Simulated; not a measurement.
```
! title: Convergence of a linear-scaling basis for H-capped AlAs nanowire along [111] (32 atoms)
! method: Kohn-Sham DFT, PBE, PAW (set soft_2), plane waves (and 3 further levels or steps)
! program: unnamed code
! settings of one run: cutoff 420 eV, 1×1×2 k-mesh, Gaussian occupations, smearing width 0.05 eV, threads 4, repeats 1×1×1, PAW set soft 2
! cost: 9 runs, 9.9 min in all on 4 threads of Arm Neoverse V1, shared host (the runs of this entry)
! notes: The program’s warnings: xc potential rough in thin density. The geometry was built by rule and isn’t relaxed at this level: its force components are 0.45 eV/Å r.m.s. Beside vacuum, support functions can miss their usual error bounds without a warning.
! free energy per atom: -1188.7355 eV/atom
! r.m.s. force component: 0.4493 eV/Å
! spacing of highest filled and lowest empty level: 2.784 eV
! wall time of the 9 DFT runs: 9.9 min
CELL_PARAMETERS angstrom
15.58306 0.00000 0.00000
0.00000 16.54490 0.00000
0.00000 0.00000 9.80514
ATOMIC_POSITIONS crystal
Al 0.37201 0.43015 0.32976
As 0.37130 0.42983 0.58202
Al 0.37053 0.57092 0.66448
As 0.37087 0.57331 0.91545
Al 0.62981 0.43285 0.33253
As 0.62745 0.43194 0.57939
Al 0.50070 0.36357 0.67078
As 0.49947 0.36128 0.91514
Al 0.49973 0.50428 0.99958
As 0.50000 0.50273 0.24911
Al 0.50003 0.64272 0.32918
As 0.50121 0.63989 0.58186
Al 0.63061 0.57247 0.66951
As 0.62892 0.57075 0.91523
H 0.37142 0.34188 0.27905
H 0.29008 0.47504 0.28076
H 0.29080 0.38792 0.63475
H 0.28728 0.61658 0.61110
H 0.29246 0.52849 0.96773
H 0.37050 0.65782 0.96856
H 0.62798 0.34294 0.28093
H 0.70973 0.47763 0.27884
H 0.71011 0.38821 0.63150
H 0.50026 0.27225 0.61581
H 0.57960 0.31830 0.96606
H 0.41977 0.31799 0.96924
H 0.58332 0.68536 0.27867
H 0.41743 0.68697 0.27745
H 0.49763 0.72905 0.63279
H 0.71149 0.61627 0.61341
H 0.70934 0.52876 0.96519
H 0.62662 0.65956 0.96618
```

[Logs are printed without paths, hosts, clocks, repeated set-up lines and the standing remarks that a program may print on its own settings, such as how far it seeks lower states.]

[Hosts, paths, dates, database ids (printed as entryN), source tags and the programs' standing remarks are cut or masked in the printed files.]
